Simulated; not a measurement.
# 2H-TiBr2 bilayer (2H stacking) in a perpendicular field, part 2 of 3

Aim: how the 2H-TiBr2 bilayer (2H stacking) screens a field along its normal, and what the field does to its bands. A positive field points along +c.

Plane-wave DFT, PBE-D4, built-in PAW.

So far. Step 2 (Relaxation): The lattice constant a goes from 3.614 to 3.433 Å.

### 3. Single point, field 0, start network

A sawtooth potential applies the field, turning back in the middle of the vacuum. With the dipole correction the typed value is the field outside the slab. The induced dipole is small, so the SCF threshold is tight.

The cell differs from the one that the last finished run ended in (c 51.603 → 28.073 Å).

Input file input.yaml:

```yaml
crystal:
  lattice:
    - [3.432706582, 0.0, 0.0]
    - [-1.716353291, 2.9728111038, 0.0]
    - [0.0, 0.0, 28.0732613857]
  atoms:
    - { symbol: Br, position: [0.3333333333, 0.6666666667, 0.3205897554] }
    - { symbol: Ti, position: [0.0, 0.0, 0.3807656459] }
    - { symbol: Br, position: [0.3333333333, 0.6666666667, 0.4408915509] }
    - { symbol: Br, position: [0.0, 0.0, 0.5591084491] }
    - { symbol: Ti, position: [0.3333333333, 0.6666666667, 0.6192343541] }
    - { symbol: Br, position: [0.0, 0.0, 0.6794102446] }
kpoints:
  mp_grid: { grid: [18, 18, 1] }
  band_path:
    path: [[0, 0, 0], [0.5, 0, 0], [0.33333333, 0.33333333, 0], [0, 0, 0]]
    npoints: 16
hamiltonian:
  xc: pbe
  dispersion: d4
scf:
  occupations: { method: fermi_dirac, width: 0.05 }
  convergence: { dr2_threshold: 1.0e-10 }
efield:
  axis: 3
  dipole_correction: true
  ramp_position: 0.97
  ramp_width: 0.06
  amplitude: 0
output:
  dos: { projected: true, e_range: [-6, 5] }
  bader: true
  write_potential: true
  write_density: true
  volumetric_format: npy
  elf: true
```

Started as:

```sh
$ dft run input.yaml --threads 4 --pin off --max-ram 6144MiB --backend cpu --events-out ev --progress --plain --runs-dir out
```

Numbers of over 12 decimals in the logs are rounded to 6 here.

Output:

```text
[...]
Crystal: 6 atoms, lattice volume = 286.482 Å³
Basis set: ecut = 420 eV, 5565 PW (Γ)
Bands: 32, of which v1, the nominal top of the filled ones, is band 26 counted from 1 (25 counted from 0)
Symmetry: 6 space group operations
k-points: 37 of 324 (time reversal used)
[...]
SCF iter   1: F=—  HF=-16140.275782 eV  |F-HF|=—  |Δ(HF+E_count)|=         —  Δρ=3.17e-3  dr2=2.33e-2  ethr=1.77e-3  p=0.000 e·Å  D=8.69e-14 V/Å  ΔV_dip=-0.00 eV  dr2_dipole=7.41e-9  V_vac-E_F(+/−)=3.52/3.52 eV  ⟨swp⟩=9.8  Hψ=6216  notcnv=0
efield: sawtooth ramp at fractional position 0.9700 (set: `efield.ramp_position`, or a place that a band, a saddle search or an elastic batch's reference lends), width 0.0600; the density the first Hamiltonian is built on has a dipole p = 0.000 e·Å; the dipole correction subtracts the counter field D = 8.69e-14 V/Å, which shifts the + side's vacuum level by -0.00 eV against the − side's; the planar-averaged density in the ramp window peaks in size at 1.8e-5 e/Å³
[...]
SCF iter   2: F=—  HF=-16140.276720 eV  |F-HF|=—  |Δ(HF+E_count)|=   9.38e-4  Δρ=1.58e-3  dr2=3.78e-3  ethr=4.49e-5  p=-0.000 e·Å  D=-1.39e-5 V/Å  ΔV_dip=0.00 eV  dr2_dipole=5.44e-9  V_vac-E_F(+/−)=3.51/3.51 eV  ⟨swp⟩=2.4  Hψ=2274  notcnv=0
[...]
SCF iter  11: F=-16140.279150 eV  HF=-16140.279150 eV  |F-HF|=4.37e-11  |Δ(HF+E_count)|=  2.62e-10  Δρ=8.10e-8  dr2=2.64e-11  ethr=1.00e-12  p=0.000 e·Å  D=1.06e-7 V/Å  ΔV_dip=-0.00 eV  dr2_dipole=6.09e-13  V_vac-E_F(+/−)=3.53/3.53 eV  ⟨swp⟩=2.5  Hψ=4060  notcnv=0
SCF 1 converged in 11 iterations: F = -16140.279150 eV  dr2 = 2.64e-11
[...]
NSCF: frozen V_eff on 49 k-points
efield: sawtooth ramp at fractional position 0.9700 (kept from the solve that this one continues, or follows in the run), width 0.0600; the density the first Hamiltonian is built on has a dipole p = 0.000 e·Å; the dipole correction subtracts the counter field D = 1.06e-7 V/Å, which shifts the + side's vacuum level by -0.00 eV against the − side's; the planar-averaged density in the ramp window peaks in size at 1.3e-6 e/Å³
WARN: The output density's exchange-correlation potential varies sharply where the density is thin. Do not read a vacuum level from v_tot or v_xc, or from such a field of the output density. On a cell that repeats whose density bears no net charge and no dipole along the vacuum's axis use v_es (v_loc + v_h of the components); under efield.dipole_correction with no amplitude use v_es + v_field, which holds any externa [...]
SCF converged after 11 iterations
Free energy (F): -16140.279150 eV
[...]
Internal energy: -16140.279068 eV  (E = F + TS)
E sigma→0 (E₀):  -16140.279109 eV
Entropy (-TS):   -0.000083 eV (-0.014 meV/atom)
Fermi energy:    2.453128 eV
Dipole field:    D = -0.000001 V/Å  (p = -0.000001 e·Å, saw-weighted, corrected)
Work function:   Φ+ = 3.5281 eV   Φ− = 3.5281 eV
Levels:          The Fermi level and band energies are counted from a zero that moves with the ramp; work functions are not
[...]
--- Band table (eV; the first three rows and the last of 37) ---
  k-point 0: bands = [... 22 lower, -0.8250, -0.8250, 1.7825, 1.9673, 3.1202, 3.1202, 3.1509, 3.1509, ... 2 higher]
  k-point 1: bands = [... 22 lower, -0.9075, -0.8729, 1.7843, 1.9481, 3.0966, 3.1070, 3.1183, 3.1502, ... 2 higher]
  k-point 2: bands = [... 22 lower, -1.0428, -1.0045, 1.7769, 1.8820, 2.9925, 3.0746, 3.1197, 3.1536, ... 2 higher]
  k-point 36: bands = [... 22 lower, -1.9219, -1.9219, 2.1039, 2.1439, 3.1588, 3.1588, 3.5428, 3.7626, ... 2 higher]
--- Bader charges: 6 sites ---
  site symbol  charge [e]  shift [e]
     0     Br     -0.6338     0.0000
     1     Ti      1.2677     0.0000
     2     Br     -0.6338     0.0000
     3     Br     -0.6338     0.0000
     4     Ti      1.2677     0.0000
     5     Br     -0.6338     0.0000
  estimated error of the sums over rays = 4.7e-4 e
```

Elapsed: 19 s, on 4 threads of Intel Xeon Platinum 8375C at 2.90GHz (Ice Lake), shared host; peak memory 0.82 GiB; 76 s of CPU time.

Reading the cycles: dr2 is the Hartree energy of the density residual (eV), the measure of convergence; HF is the Harris–Foulkes estimate of the energy, which meets the free energy F at convergence.

Numbers from this step:

| Property | Result |
| --- | --- |
| dipole along the normal | -1.22e-6 e·Å |
| gap along the path | 0.6956 eV |
| smallest direct gap along the path | 1.015 eV |
| ionisation energy, upper face | 3.837 eV |
| electron affinity, upper face | 3.142 eV |
| gap, the smaller of path and mesh | 0.6956 eV |

Running mean over a fixed 2.8 Å (it still follows the layers) of the planar mean; the ramp of the sawtooth is left out. The electron's electrostatic potential energy less the Fermi level by z:

| z (Å) | electron's electrostatic potential energy less the Fermi level (eV) |
| --- | --- |
| 4 | 3.53 |
| 5 | 3.53 |
| 6 | 3.49 |
| 7 | 2.64 |
| 8 | -2.71 |
| 9 | -6.41 |
| 10 | -9.07 |
| 11 | -8.16 |
| 12 | -8.02 |
| 13 | -4.35 |
| 14 | -1.21 |
| 15 | -4.13 |
| 16 | -7.72 |
| 17 | -8.35 |
| 18 | -8.95 |
| 19 | -6.71 |
| 20 | -3.07 |
| 21 | 2.39 |
| 22 | 3.48 |
| 23 | 3.53 |
| 24 | 3.53 |
| 25 | 3.53 |

The density of states has structure finer than the step of the table below, so its rows give means over 0.2 eV, whole bins alone (the curve runs from -6 to 0.51 eV). Peaks (eV: height): -5.94: 17.3, -5.83: 14.2, -4.43: 9.91, -4.35: 20.9, -0.87: 10.4, 0.48: 5.14.

Table of density of states by energy, zero at the Fermi level of the run, which the smearing sets inside the gap; means over each step:

| energy (eV) | density of states (states/eV a cell) |
| --- | --- |
| -5.8 | 7.19 |
| -5.6 | 3.08 |
| -5.4 | 3.71 |
| -5.2 | 4.19 |
| -5.0 | 4.68 |
| -4.8 | 5.26 |
| -4.6 | 7.45 |
| -4.4 | 12.0 |
| -4.2 | 10.2 |
| -4.0 | 7.63 |
| -3.8 | 5.98 |
| -3.6 | 1.89 |
| -3.4 | 1.24 |
| -3.2 | 0.0354 |
| -3.0 | 0 |
| -2.8 | 0 |
| -2.6 | 0 |
| -2.4 | 0 |
| -2.2 | 0 |
| -2.0 | 0 |
| -1.8 | 0 |
| -1.6 | 0 |
| -1.4 | 0 |
| -1.2 | 2.28 |
| -1.0 | 5.53 |
| -0.8 | 7.49 |
| -0.6 | 3.41 |
| -0.4 | 1.04 |
| -0.2 | 0.00312 |
| 0.0 | 0 |
| 0.2 | 0 |
| 0.4 | 2.50 |

Projected DOS per atom over height of the atomic layer and energy from the Fermi level. Layers: Br Ti Br Br Ti Br from below.

Values in states/eV, 22 rows by 6 columns, each cell a mean:
```
0.04 0.47 0.06 0.06 0.47 0.04
0.00 0.00 0.00 0.00 0.00 0.00
0.00 0.11 0.00 0.00 0.11 0.00
0.05 1.32 0.05 0.05 1.32 0.05
0.11 3.15 0.11 0.11 3.15 0.11
0.06 1.40 0.06 0.06 1.40 0.06
0.00 0.01 0.00 0.00 0.01 0.00
0.00 0.00 0.00 0.00 0.00 0.00
0.00 0.00 0.00 0.00 0.00 0.00
0.00 0.00 0.00 0.00 0.00 0.00
0.00 0.00 0.00 0.00 0.00 0.00
0.00 0.00 0.00 0.00 0.00 0.00
0.05 0.02 0.04 0.04 0.02 0.05
0.34 0.12 0.30 0.30 0.12 0.34
1.18 0.41 1.14 1.14 0.41 1.18
1.88 0.38 1.96 1.96 0.38 1.88
2.84 0.73 3.01 3.01 0.73 2.84
1.47 0.43 1.38 1.38 0.43 1.47
1.15 0.30 1.02 1.02 0.30 1.15
0.92 0.22 0.84 0.84 0.22 0.92
0.74 0.17 0.68 0.68 0.17 0.74
1.68 0.45 1.67 1.67 0.45 1.68
```
Columns: height of the atomic layer (Å) from 9 to 19.1 (not evenly spaced); rows upwards: energy from the Fermi level (eV) from -5.96 to 0.43.

Electronic bands along the path, in eV, zero at the Fermi level of the run, which the smearing sets inside the gap:

| point | band 23 | band 24 | band 25 | band 26 | band 27 | band 28 | band 29 | band 30 |
| --- | --- | --- | --- | --- | --- | --- | --- | --- |
| Γ | -3.28 | -3.28 | -0.67 | -0.49 | 0.67 | 0.67 | 0.70 | 0.70 |
| halfway | -3.87 | -3.82 | -0.93 | -0.89 | 0.54 | 0.72 | 0.78 | 0.81 |
| M | -4.06 | -3.98 | -1.25 | -1.18 | 1.16 | 1.17 | 1.17 | 1.23 |
| halfway | -4.39 | -4.35 | -0.79 | -0.73 | 0.94 | 0.95 | 1.27 | 1.35 |
| K | -4.38 | -4.38 | -0.35 | -0.31 | 0.71 | 0.71 | 1.09 | 1.31 |
| halfway | -4.15 | -4.08 | -0.87 | -0.84 | 0.41 | 0.61 | 0.90 | 0.99 |
| Γ | -3.28 | -3.28 | -0.67 | -0.49 | 0.67 | 0.67 | 0.70 | 0.70 |

Electrostatic potential energy in the ca plane at fractional y = 0.667, with atoms of Br and Ti within 0.2 Å of it. With pseudopotentials it is smooth inside the atoms' cores, unlike the true potential.

Ten even steps from '0' (-66 eV) to '9' (6 eV), each cell a mean:
```
99999999999999999999999888899999999999889999
99999999999999999999999888899999999998889999
99999999999999999999999888999999999999899999
99999999999999999987679999987678999999999876
99999999999999999841027999961016999999998644
99999999999999999720006999840003899999998543
99999999999999999830006999850004899999998544
99999999999999999973358999984248999999998755
99999999999999999998889988998889999999999888
```
Columns run along c (16.0 Å, from fractional 0.07 to 0.64 of the cell; values clipped at the 3rd and 97th percentile), rows up along a (3.4 Å). Atoms in or near the plane, at fractional coordinates: Br at (0.32, 0.33), Br at (0.44, 0.33), Ti at (0.62, 0.33).

Valence density in the ca plane at fractional y = 0.667, with atoms of Br and Ti within 0.2 Å of it. It is the smooth field of the valence electrons, not physical close to the nuclei.

Values in units of 1e0 e/Å³, 5 rows by 16 columns, each cell a mean:
```
0.0 0.0 0.0 0.0 0.0 0.0 0.1 0.1 0.2 0.2 0.1 0.1 0.0 0.3 0.4 0.2
0.0 0.0 0.0 0.0 0.0 0.0 0.2 0.4 0.2 0.2 0.4 0.2 0.0 0.2 0.3 0.3
0.0 0.0 0.0 0.0 0.0 0.0 0.6 0.9 0.4 0.4 0.9 0.7 0.1 0.1 0.2 3.9
0.0 0.0 0.0 0.0 0.0 0.0 0.7 0.7 0.5 0.4 0.7 0.8 0.1 0.1 0.3 6.2
0.0 0.0 0.0 0.0 0.0 0.0 0.3 0.7 0.3 0.3 0.7 0.4 0.0 0.2 0.3 0.8
```
Columns run along c (16.0 Å, from fractional 0.07 to 0.64 of the cell), rows up along a (3.4 Å). Atoms in or near the plane, at fractional coordinates: Br at (0.32, 0.33), Br at (0.44, 0.33), Ti at (0.62, 0.33).

ELF in the ca plane at fractional y = 0.667, with atoms of Br and Ti within 0.2 Å of it. It is the smooth field of the valence electrons, not physical close to the nuclei.

Values, 5 rows by 16 columns, each cell a mean:
```
0.00 0.00 0.00 0.00 0.00 0.01 0.11 0.22 0.12 0.13 0.21 0.11 0.14 0.75 0.73 0.26
0.00 0.00 0.00 0.00 0.00 0.11 0.48 0.62 0.22 0.20 0.61 0.47 0.10 0.61 0.61 0.19
0.00 0.00 0.00 0.00 0.03 0.41 0.82 0.52 0.50 0.45 0.54 0.79 0.18 0.14 0.21 0.46
0.00 0.00 0.00 0.00 0.04 0.47 0.79 0.25 0.53 0.48 0.29 0.74 0.23 0.07 0.19 0.43
0.00 0.00 0.00 0.00 0.01 0.24 0.73 0.79 0.35 0.31 0.79 0.71 0.10 0.42 0.43 0.27
```
Columns run along c (16.0 Å, from fractional 0.07 to 0.64 of the cell), rows up along a (3.4 Å). Atoms in or near the plane, at fractional coordinates: Br at (0.32, 0.33), Br at (0.44, 0.33), Ti at (0.62, 0.33).

The gap is 0.70 eV, with the valence edge 3.84 eV and the conduction edge 3.14 eV under the upper vacuum level.

### 4. Atoms held, field 0.05 V/Å

input.yaml, as its differences from that of step 3:

```diff
@@ -28,6 +28,4 @@
   ramp_width: 0.06
-  amplitude: 0
+  amplitude: 0.05
 output:
-  dos: { projected: true, e_range: [-6, 5] }
-  bader: true
   write_potential: true
@@ -35,2 +33 @@
   volumetric_format: npy
-  elf: true
```

Output:

```text
[...]
Crystal: 6 atoms, lattice volume = 286.482 Å³
Basis set: ecut = 420 eV, 5565 PW (Γ)
Bands: 32, of which v1, the nominal top of the filled ones, is band 26 counted from 1 (25 counted from 0)
Symmetry: 6 space group operations
k-points: 37 of 324 (time reversal used)
[...]
k-point 0: bands = [... 22 lower, -0.8025, -0.8025, 1.7759, 1.9737, 3.0976, 3.0976, 3.1731, 3.1731, ... 2 higher]
  k-point 1: bands = [... 22 lower, -0.9257, -0.8509, 1.7770, 1.9551, 3.0665, 3.0961, 3.1368, 3.1721, ... 2 higher]
  k-point 2: bands = [... 22 lower, -1.0634, -0.9835, 1.7663, 1.8923, 2.9801, 3.0850, 3.0980, 3.1751, ... 2 higher]
  k-point 36: bands = [... 22 lower, -1.9564, -1.8875, 2.0839, 2.1637, 3.1241, 3.1932, 3.5373, 3.7678, ... 2 higher]
[key lines of the parts left out:]
SCF converged after 14 iterations
Free energy (F): -16140.279891 eV
Fermi energy:    2.455288 eV
Dipole field:    D = 0.018719 V/Å  (p = 0.029636 e·Å, saw-weighted, corrected)
```

Run time: 11 s. Hardware: 4 threads; peak memory 0.79 GiB.

The dipole is 0.0296 e·Å, and the gap 0.670 eV.

### 5. Single point, field -0.05 V/Å

input.yaml, as its differences from that of step 4:

```diff
@@ -28,3 +28,3 @@
   ramp_width: 0.06
-  amplitude: 0.05
+  amplitude: -0.05
 output:
```

Output:

```text
[...]
Crystal: 6 atoms, lattice volume = 286.482 Å³
Basis set: ecut = 420 eV, 5565 PW (Γ)
Bands: 32, of which v1, the nominal top of the filled ones, is band 26 counted from 1 (25 counted from 0)
Symmetry: 6 space group operations
k-points: 37 of 324 (time reversal used)
[...]
k-point 0: bands = [... 22 lower, -0.8025, -0.8025, 1.7759, 1.9737, 3.0976, 3.0976, 3.1731, 3.1731, ... 2 higher]
  k-point 1: bands = [... 22 lower, -0.9257, -0.8509, 1.7770, 1.9551, 3.0665, 3.0961, 3.1368, 3.1721, ... 2 higher]
  k-point 2: bands = [... 22 lower, -1.0634, -0.9835, 1.7663, 1.8923, 2.9801, 3.0850, 3.0980, 3.1751, ... 2 higher]
  k-point 36: bands = [... 22 lower, -1.9564, -1.8875, 2.0839, 2.1637, 3.1241, 3.1932, 3.5373, 3.7678, ... 2 higher]
[key lines of the parts left out:]
SCF converged after 14 iterations
Free energy (F): -16140.279891 eV
Fermi energy:    2.455288 eV
Dipole field:    D = -0.018719 V/Å  (p = -0.029636 e·Å, saw-weighted, corrected)
```

Run time: 11 s. Hardware: 4 threads; peak memory 0.79 GiB.

The dipole is -0.0296 e·Å, and the gap 0.670 eV.

### 6. Atoms held, field 0.1 V/Å

input.yaml, as its differences from that of step 5:

```diff
@@ -26,5 +26,5 @@
   dipole_correction: true
-  ramp_position: 0.97
-  ramp_width: 0.06
-  amplitude: -0.05
+  ramp_position: 0.9608
+  ramp_width: 0.0784
+  amplitude: 0.1
 output:
```

Output:

```text
[...]
Crystal: 6 atoms, lattice volume = 286.482 Å³
Basis set: ecut = 420 eV, 5565 PW (Γ)
Bands: 32, of which v1, the nominal top of the filled ones, is band 26 counted from 1 (25 counted from 0)
Symmetry: 6 space group operations
k-points: 37 of 324 (time reversal used)
[...]
k-point 0: bands = [... 22 lower, -0.7692, -0.7692, 1.7586, 1.9903, 3.0645, 3.0645, 3.2001, 3.2001, ... 2 higher]
  k-point 1: bands = [... 22 lower, -0.8930, -0.8178, 1.7583, 1.9732, 3.0318, 3.0631, 3.1692, 3.1889, ... 2 higher]
  k-point 2: bands = [... 22 lower, -1.0947, -0.9506, 1.7422, 1.9158, 2.9535, 3.0653, 3.1027, 3.1792, ... 2 higher]
  k-point 36: bands = [... 22 lower, -1.9905, -1.8533, 2.0518, 2.1951, 3.0895, 3.2272, 3.5226, 3.7819, ... 2 higher]
[key lines of the parts left out:]
SCF converged after 14 iterations
Free energy (F): -16140.282115 eV
Fermi energy:    2.459470 eV
Dipole field:    D = 0.037465 V/Å  (p = 0.059315 e·Å, saw-weighted, corrected)
```

Wall time 11 s (4 threads); peak memory 0.8 GiB; 42 s of CPU time.

The dipole is 0.0593 e·Å, and the gap 0.624 eV.

### 7. Atoms held, field 0.2 V/Å

input.yaml, as its differences from that of step 6:

```diff
@@ -28,3 +28,3 @@
   ramp_width: 0.0784
-  amplitude: 0.1
+  amplitude: 0.2
 output:
```

Output:

```text
[...]
Crystal: 6 atoms, lattice volume = 286.482 Å³
Basis set: ecut = 420 eV, 5565 PW (Γ)
Bands: 32, of which v1, the nominal top of the filled ones, is band 26 counted from 1 (25 counted from 0)
Symmetry: 6 space group operations
k-points: 37 of 324 (time reversal used)
[...]
k-point 0: bands = [... 22 lower, -0.7029, -0.7029, 1.7081, 2.0380, 2.9982, 2.9982, 3.1400, 3.1400, ... 2 higher]
  k-point 1: bands = [... 22 lower, -0.8270, -0.7513, 1.7055, 2.0231, 2.9641, 2.9969, 3.1200, 3.1804, ... 2 higher]
  k-point 2: bands = [... 22 lower, -1.1366, -0.8835, 1.6826, 1.9723, 2.8909, 2.9992, 3.0851, 3.1931, ... 2 higher]
  k-point 36: bands = [... 22 lower, -2.0561, -1.7874, 1.9863, 2.2579, 3.0226, 3.2915, 3.4772, 3.7917, ... 2 higher]
[key lines of the parts left out:]
SCF converged after 13 iterations
Free energy (F): -16140.291027 eV
Fermi energy:    2.464755 eV
Dipole field:    D = 0.075184 V/Å  (p = 0.119031 e·Å, saw-weighted, corrected)
```

Run time: 11 s. Hardware: 4 threads; peak memory 0.79 GiB; 44 s of CPU time.

The dipole is 0.119 e·Å, and the gap 0.513 eV.

### 8. Atoms held, field 0.3 V/Å

input.yaml, as its differences from that of step 7:

```diff
@@ -26,6 +26,8 @@
   dipole_correction: true
-  ramp_position: 0.9608
-  ramp_width: 0.0784
-  amplitude: 0.2
+  ramp_position: 0.9583
+  ramp_width: 0.0835
+  amplitude: 0.3
 output:
+  dos: { projected: true, e_range: [-6, 5] }
+  bader: true
   write_potential: true
@@ -33 +35,2 @@
   volumetric_format: npy
+  elf: true
```

Output:

```text
[...]
Crystal: 6 atoms, lattice volume = 286.482 Å³
Basis set: ecut = 420 eV, 5565 PW (Γ)
Bands: 32, of which v1, the nominal top of the filled ones, is band 26 counted from 1 (25 counted from 0)
Symmetry: 6 space group operations
k-points: 37 of 324 (time reversal used)
[...]
k-point 36: bands = [... 22 lower, -2.1149, -1.7293, 1.9268, 2.3120, 2.9628, 3.3464, 3.4268, 3.7318, ... 2 higher]
--- Bader charges: 6 sites ---
  site symbol  charge [e]  shift [e]
     0     Br     -0.6459     0.0000
     1     Ti      1.2666     0.0000
     2     Br     -0.6266     0.0000
     3     Br     -0.6411     0.0000
     4     Ti      1.2688     0.0000
     5     Br     -0.6218     0.0000
  estimated error of the sums over rays = 4.6e-4 e
[key lines of the parts left out:]
SCF converged after 14 iterations
Free energy (F): -16140.305955 eV
Fermi energy:    2.464416 eV
Dipole field:    D = 0.113544 V/Å  (p = 0.179762 e·Å, saw-weighted, corrected)
```

It took 21 s on 4 threads; peak memory 0.8 GiB.

The dipole is 0.180 e·Å, and the gap 0.406 eV.

(Continued in part 3 of 3.)

[Logs are printed without paths, hosts, clocks, repeated set-up lines and the standing remarks that a program may print on its own settings, such as how far it seeks lower states.]

[Hosts, paths, dates, database ids (printed as entryN), source tags and the programs' standing remarks are cut or masked in the printed files.]

[Maps of the electrostatic potential energy from the program leave out the sawtooth potential of an applied field or a dipole correction, so their vacuum need not be flat; planar profiles and work functions include it.]

[The density of states shown here was stored with 400 of the rows of the run's finer table, so its peaks can read low, often by over a quarter, or be missed, and its means over a window can be off by a tenth or more.]
